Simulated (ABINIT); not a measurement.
# LiPbF3 (Pm-3m): zone-centre phonons

Which modes does LiPbF3 (Pm-3m) have at the zone centre?

Program: ABINIT 10.8.3. Level of theory: DFT LDA, scalar-relativistic, plane waves, PseudoDojo norm-conserving pseudopotentials. Results are calculated unless marked as measured.

This is a report of a sequence of runs, with most program output left out.

The structure was built from a prototype and need not be the compound's stable phase.

## Step 1: The starting structure

It takes space group Pm-3m (No. 221, cubic). Conventional cell: a = 3.815 Å, b = 3.815 Å, c = 3.815 Å, α = 90.00°, β = 90.00°, γ = 90.00°. Nearest to Li lie 12 F at 2.70 Å. Nearest to Pb lie 6 F at 1.91 Å. Nearest to F lie 2 Pb at 1.91 Å. Farther neighbours and most contacts between anions are not listed.

Structure file:

```cif
data_structure
_symmetry_space_group_name_H-M 'Pm-3m'
_symmetry_Int_Tables_number 221
_cell_length_a 3.8146
_cell_length_b 3.8146
_cell_length_c 3.8146
_cell_angle_alpha 90.000
_cell_angle_beta 90.000
_cell_angle_gamma 90.000
_cell_volume 55.51
loop_
_atom_site_label
_atom_site_type_symbol
_atom_site_symmetry_multiplicity
_atom_site_Wyckoff_symbol
_atom_site_fract_x
_atom_site_fract_y
_atom_site_fract_z
_atom_site_occupancy
Li1 Li 1 a 0.00000 0.00000 0.00000 1
Pb1 Pb 1 b 0.50000 0.50000 0.50000 1
F1 F 3 c 0.00000 0.50000 0.50000 1
```

## Step 2: A probe with smearing

A first run with smearing and empty bands tells whether the crystal has a gap, which decides between fixed occupations and smearing later on.

The input, probe.abi:

```
# ground state
tolvrs 1.0d-08
prtden 1
prtwf 1

# basis, mesh and filling
ecut 34.0
ngkpt 6 6 6
nshiftk 1
shiftk 0.0 0.0 0.0
istwfk *1
occopt 7
tsmear 0.005
nband 27
nstep 100
diemac 9.0
prtebands 0
prtgsr 0

# cell and atoms
acell 7.208568172 7.208568172 7.208568172
rprim 
    1.0 0.0 0.0
    0.0 1.0 0.0
    0.0 0.0 1.0
ntypat 3
znucl 3 82 9
natom 5
typat 1 2 3 3 3
xred 
    0.0 0.0 0.0
    0.5 0.5 0.5
    0.0 0.5 0.5
    0.5 0.0 0.5
    0.5 0.5 0.0
pp_dirpath "./pseudo"
pseudos "Li.upf, Pb.upf, F.upf"
```

On the command line:

```sh
> OMP_NUM_THREADS=1 mpirun -n 4 abinit probe.abi > probe.log
```

Run time: 20 s. Hardware: 4 MPI ranks of Arm Neoverse V1, shared host; 79 s of CPU time.

This step gave:

```yaml
volume_per_atom: 11.10 Å³
pressure: 101.6 GPa
gap_on_the_k_mesh: 0 eV
```

No gap opens on this mesh, so smearing is kept; the printed pressure holds the stress of the finite basis too.

## Step 3: Rough relaxation

The typed start is rough, so a first relaxation with smearing and loose thresholds takes it towards rest cheaply.

The input, prerelax.abi:

```
# relaxation
ionmov 2
optcell 2
dilatmx 1.15
chkdilatmx 0
ntime 40
tolmxf 3.0d-04
tolvrs 1.0d-10
prtwf 0
prtden 0
chksymtnons 0

# basis, mesh and filling
ecut 34.0
ecutsm 3.0
ngkpt 4 4 4
nshiftk 1
shiftk 0.0 0.0 0.0
istwfk *1
occopt 7
tsmear 0.005
nband 27
nstep 100
diemac 1000000.0
prtebands 0
prtgsr 0

# cell and atoms
acell 7.208568172 7.208568172 7.208568172
rprim 
    1.0 0.0 0.0
    0.0 1.0 0.0
    0.0 0.0 1.0
ntypat 3
znucl 3 82 9
natom 5
typat 1 2 3 3 3
xred 
    0.0 0.0 0.0
    0.5 0.5 0.5
    0.0 0.5 0.5
    0.5 0.0 0.5
    0.5 0.5 0.0
pp_dirpath "./pseudo"
pseudos "Li.upf, Pb.upf, F.upf"
```

On the command line:

```sh
> OMP_NUM_THREADS=1 mpirun -n 4 abinit prerelax.abi > prerelax.log
```

The job ended after 2 min (4 MPI ranks).

Step by step:

```
step  energy less that of the first step (eV)  largest force (eV/Å)  volume (Å³)
   1                                   0.0000                0.0000        55.51
   2                                  -7.3069                0.0000        75.27
   3                                  -8.8693                0.0000        89.51
   4                                  -8.9681                0.0000        96.01
   5                                  -8.9775                0.0000        94.60
   6                                  -8.9777                0.0000        94.40
```

```
     cell as run  before  after   change
           a (Å)   3.815  4.553  +19.4 %
           b (Å)   3.815  4.553  +19.4 %
           c (Å)   3.815  4.553  +19.4 %
volume (Å³/atom)   11.10  18.88  +70.1 %
```

Final coordinates:

```cif
data_structure
_symmetry_space_group_name_H-M 'P 1'
_symmetry_Int_Tables_number 1
_cell_length_a 4.5533
_cell_length_b 4.5533
_cell_length_c 4.5533
_cell_angle_alpha 90.000
_cell_angle_beta 90.000
_cell_angle_gamma 90.000
_cell_volume 94.40
loop_
_atom_site_label
_atom_site_type_symbol
_atom_site_fract_x
_atom_site_fract_y
_atom_site_fract_z
_atom_site_occupancy
Li1 Li 0.00000 0.00000 0.00000 1
Pb2 Pb 0.50000 0.50000 0.50000 1
F3 F 0.00000 0.50000 0.50000 1
F4 F 0.50000 0.00000 0.50000 1
F5 F 0.50000 0.50000 0.00000 1
```

This step gave:

```
volume per atom   : 18.88 Å³
pressure          : 0.01482 GPa
gap on the k-mesh : 0.8406 eV
```

The volume changes by +70.1 % in this run and stands +70.1 % from the first cell.

## Step 4: Rough relaxation

The cell changed much, so the rough relaxation is repeated on a basis made for the new cell.

prerelax.abi, as its differences from that of step 3:

```diff
@@ -28,3 +28,3 @@
 # cell and atoms
-acell 7.208568172 7.208568172 7.208568172
+acell 8.604573631 8.604573631 8.604573631
 rprim
```

It took 2.1 min on 4 MPI ranks.

Step by step:

```
step  energy less that of the first step (eV)  largest force (eV/Å)  volume (Å³)
   1                                   0.0000                0.0000        94.40
   2                                  -0.0372                0.0000        95.79
   3                                  -0.1100                0.0000       101.66
   4                                  -0.1108                0.0000       102.33
```

```
conventional cell, symmetrised  before  after  change
                         a (Å)   4.553  4.677  +2.7 %
                         b (Å)   4.553  4.677  +2.7 %
                         c (Å)   4.553  4.677  +2.7 %
              volume (Å³/atom)   18.88  20.47  +8.4 %
```

The relaxed structure:

```xyz
5
Lattice="4.6773 0.0000 0.0000 0.0000 4.6773 0.0000 0.0000 0.0000 4.6773" Properties=species:S:1:pos:R:3 pbc="T T T"
Li    0.0000    0.0000    0.0000
Pb    2.3386    2.3386    2.3386
F     0.0000    2.3386    2.3386
F     2.3386    0.0000    2.3386
F     2.3386    2.3386    0.0000
```

This step gave:

- volume per atom: 20.47 Å³
- pressure: 0.03500 GPa
- gap on the k-mesh: 1.422 eV

The volume changes by +8.4 % in this run and stands +84.3 % from the first cell.

## Step 5: Relaxation

The harmonic expansion needs vanishing forces, and a free crystal bears no stress, so cell and atoms are brought to rest. Stress is more sensitive to the basis than forces are: the last 3 Ha under the cutoff are smoothed with ecutsm, and the cutoff is raised above that of the later runs.

The input, relax.abi:

```
# relaxation
ionmov 2
optcell 2
dilatmx 1.08
ntime 40
tolmxf 1.0d-05
tolvrs 1.0d-14
prtwf 0
prtden 0
chksymtnons 0

# basis, mesh and filling
ecut 42.0
ecutsm 3.0
ngkpt 6 6 6
nshiftk 1
shiftk 0.0 0.0 0.0
istwfk *1
occopt 6
tsmear 0.01
nband 27
nstep 100
diemac 1000000.0
prtebands 0
prtgsr 0

# cell and atoms
acell 8.838799354 8.838799354 8.838799354
rprim 
    1.0 0.0 0.0
    0.0 1.0 0.0
    0.0 0.0 1.0
ntypat 3
znucl 3 82 9
natom 5
typat 1 2 3 3 3
xred 
    0.0 0.0 0.0
    0.5 0.5 0.5
    0.0 0.5 0.5
    0.5 0.0 0.5
    0.5 0.5 0.0
pp_dirpath "./pseudo"
pseudos "Li.upf, Pb.upf, F.upf"
```

On the command line:

```sh
> OMP_NUM_THREADS=1 mpirun -n 4 abinit relax.abi > relax.log
```

The job ended after 3.6 min (4 MPI ranks; 14 min of CPU time).

Little changed from the start: no atom moved by 0.005 Å and no cell edge by 0.1 %.

This step gave:

```
volume per atom   : 20.45 Å³
pressure          : 5.43e-5 GPa
gap on the k-mesh : 1.423 eV
```

The volume changes by -0.1 % in this run and stands +84.2 % from the first cell.

## Step 6: Self-consistent run for the response

The response is built on these wavefunctions, so the potential is converged far more tightly than an energy would need. Smearing stays on, as the first look found no gap above 0.3 eV.

The input, gs.abi:

```
# ground state
tolvrs 1.0d-16
prtden 1
prtwf 1

# basis, mesh and filling
ecut 34.0
ngkpt 6 6 6
nshiftk 1
shiftk 0.0 0.0 0.0
istwfk *1
occopt 6
tsmear 0.01
nband 27
nstep 100
diemac 1000000.0
prtebands 0
prtgsr 0

# cell and atoms
acell 8.835981022 8.835981022 8.835981022
rprim 
    1.0 0.0 0.0
    0.0 1.0 0.0
    0.0 0.0 1.0
ntypat 3
znucl 3 82 9
natom 5
typat 1 2 3 3 3
xred 
    0.0 0.0 0.0
    0.5 0.5 0.5
    0.0 0.5 0.5
    0.5 0.0 0.5
    0.5 0.5 0.0
pp_dirpath "./pseudo"
pseudos "Li.upf, Pb.upf, F.upf"
```

On the command line:

```sh
> OMP_NUM_THREADS=1 mpirun -n 4 abinit gs.abi > gs.log
```

Elapsed: 46 s, on 4 MPI ranks.

This step gave:

```
pressure : -1.845 GPa
```

The cell stands at -1.8 GPa: the relaxation ran with a smoothed and higher cutoff, and the difference is a stress of the finite basis.

## Step 7: Zone-centre response

At q = 0 one unit cell holds all displacements. The response is solved for single atoms along the cell's directions, and symmetry skips those that follow from others. The crystal is treated as a metal, which screens a static field, so no field response is asked.

The input, dfpt_gamma.abi:

```

# common to the responses
getwfk_filepath "gso_WFK"
kptopt 2
nqpt 1
qpt 0.0 0.0 0.0
asr 0
chneut 0

# displacements
rfphon 1
rfatpol 1 5
rfdir 1 1 1
tolvrs 1.0d-10
prtwf 0

# basis, mesh and filling
ecut 34.0
ngkpt 6 6 6
nshiftk 1
shiftk 0.0 0.0 0.0
istwfk *1
occopt 6
tsmear 0.01
nband 27
nstep 100
diemac 1000000.0
prtebands 0
prtgsr 0

# cell and atoms
acell 8.835981022 8.835981022 8.835981022
rprim 
    1.0 0.0 0.0
    0.0 1.0 0.0
    0.0 0.0 1.0
ntypat 3
znucl 3 82 9
natom 5
typat 1 2 3 3 3
xred 
    0.0 0.0 0.0
    0.5 0.5 0.5
    0.0 0.5 0.5
    0.5 0.0 0.5
    0.5 0.5 0.0
pp_dirpath "./pseudo"
pseudos "Li.upf, Pb.upf, F.upf"
```

On the command line:

```sh
> OMP_NUM_THREADS=1 mpirun -n 4 abinit dfpt_gamma.abi > dfpt_gamma.log
```

Run time: 7 min. Hardware: 4 MPI ranks.

Read from the output:

```
largest acoustic frequency at the zone centre before the sum rule : 3.36 cm⁻¹
highest optical zone-centre mode (no LO-TO term)                  : 252.5 cm⁻¹
lowest optical zone-centre mode                                   : -219.1 cm⁻¹
```

The acoustic modes at Γ come out as far as 3.4 cm⁻¹ from zero, where they should vanish, a small numerical error. The lowest optical mode is imaginary, 219i cm⁻¹, an instability at this level and on this k mesh.

## Step 8: Modes with the sum rule

anaddb reads the merged derivatives and imposes the acoustic sum rule.

The input, anaddb.abi:

```
ddb_filepath "gamma_DDB"
output_file "anaddb.abo"
outdata_prefix "anaddb"
asr 1
chneut 1
enunit 2
eivec 1
nph1l 1
qph1l 0.0 0.0 0.0 1.0
```

The input, mrgddb.in:

```
gamma_DDB
merged
2
dfpt_gammao_DDB
gso_DDB
```

On the command line:

```sh
> mrgddb < mrgddb.in > mrgddb.log
> OMP_NUM_THREADS=1 anaddb anaddb.abi > anaddb.log
```

Wall time 0.51 s (1 thread).

Numbers from this step:

- highest optical zone-centre mode (no LO-TO term): 252.4 cm⁻¹

No LO-TO term; unit eigenvectors of the mass-weighted matrix, from anaddb's displacements. The modes at Γ (shares of kinetic energy by element, %) (negative means imaginary):

```
mode  frequency (cm⁻¹)  symmetry  Li %  Pb %  F %
   1            -219.1       T1u    68     0   32
   2            -219.1       T1u    68     0   32
   3            -219.1       T1u    68     0   32
   4            -110.4       T2u     0     0  100
   5            -110.4       T2u     0     0  100
   6            -110.4       T2u     0     0  100
   7               0.0  acoustic     3    76   21
   8               0.0  acoustic     3    76   21
   9               0.0  acoustic     3    76   21
  10              71.8       T1u    29    11   60
  11              71.8       T1u    29    11   60
  12              71.8       T1u    29    11   60
  13             252.4       T1u     0    12   88
  14             252.4       T1u     0    12   88
  15             252.4       T1u     0    12   88
```

Displacements in mode 1 (-219.1 cm⁻¹), the largest set to 1:
```
Li1  0.00  0.00  1.00
Pb2  0.00  0.00  0.01
F3   0.00  0.00 -0.29
F4   0.00  0.00 -0.29
F5   0.00  0.00  0.06
```

Displacements in mode 13 (252.4 cm⁻¹), the largest set to 1:
```
Li1  0.00  0.00  0.07
Pb2  0.00  0.00 -0.11
F3   0.00  0.00  0.11
F4   0.00  0.00  0.11
F5   0.00  0.00  1.00
```

The rule moves no optical mode by more than 0.3 cm⁻¹.

## Step 9: Sum rules set otherwise (asr 0)

Without the rule the raw error of the acoustic modes shows.

anaddb.abi, as its differences from that of step 8:

```diff
@@ -3,4 +3,4 @@
 outdata_prefix "anaddb"
-asr 1
-chneut 1
+asr 0
+chneut 0
 enunit 2
```

mrgddb.in is that of step 8.

It took 0.5 s on 1 thread.

This step gave:

| Item | Value |
| --- | --- |
| highest optical zone-centre mode (no LO-TO term) | 252.5 cm⁻¹ |

Zone-centre frequencies as printed; negative means imaginary. Modes:

```
mode  frequency (cm⁻¹)
   1            -219.1
   2            -219.1
   3            -219.1
   4            -110.2
   5            -110.2
   6            -110.2
   7              3.36
   8              3.36
   9              3.36
  10             72.04
  11             72.04
  12             72.04
  13             252.5
  14             252.5
  15             252.5
```

## Step 10: Outcome

```json
{"space group after relaxation": "Pm-3m", "volume per atom": "20.4 Å³", "gap on the k-mesh": "1.42 eV", "highest optical zone-centre mode (no LO-TO term)": "252.4 cm⁻¹", "lowest optical zone-centre mode": "-219.1 cm⁻¹", "imaginary optical modes at the zone centre (no q mesh in this session)": "yes"}
```

In words: At the LDA level the optical modes of LiPbF3 (Pm-3m) at the zone centre run from 219i to 252 cm⁻¹, so the structure is a saddle point, with 6 modes beyond 10i cm⁻¹ there. The base run prints -1.8 GPa, mostly the error of a finite basis; the relaxation, with a smoothed and higher cutoff, had brought the cell to rest. An error of this size shows a cutoff that is short for these files. A gap of 1.4 eV stands on the final mesh although smearing was kept, so ε∞, Born charges and the LO-TO term are missing. These are harmonic frequencies at zero temperature: anharmonic shifts and linewidths and thermal expansion are left out. Spin-orbit coupling is left out, which can matter for the heavy elements here. In a metal the frequencies hang on the k mesh and the smearing, most of all near Kohn anomalies. The structure is a hypothetical one, built on a prototype.

[Host names and launcher messages were left out of these logs when they were recorded.]

[Logs are printed without paths, hosts, clocks, repeated set-up lines and the standing remarks that a program may print on its own settings, such as how far it seeks lower states.]

[Hosts, paths, dates, database ids (printed as entryN), source tags and the programs' standing remarks are cut or masked in the printed files.]
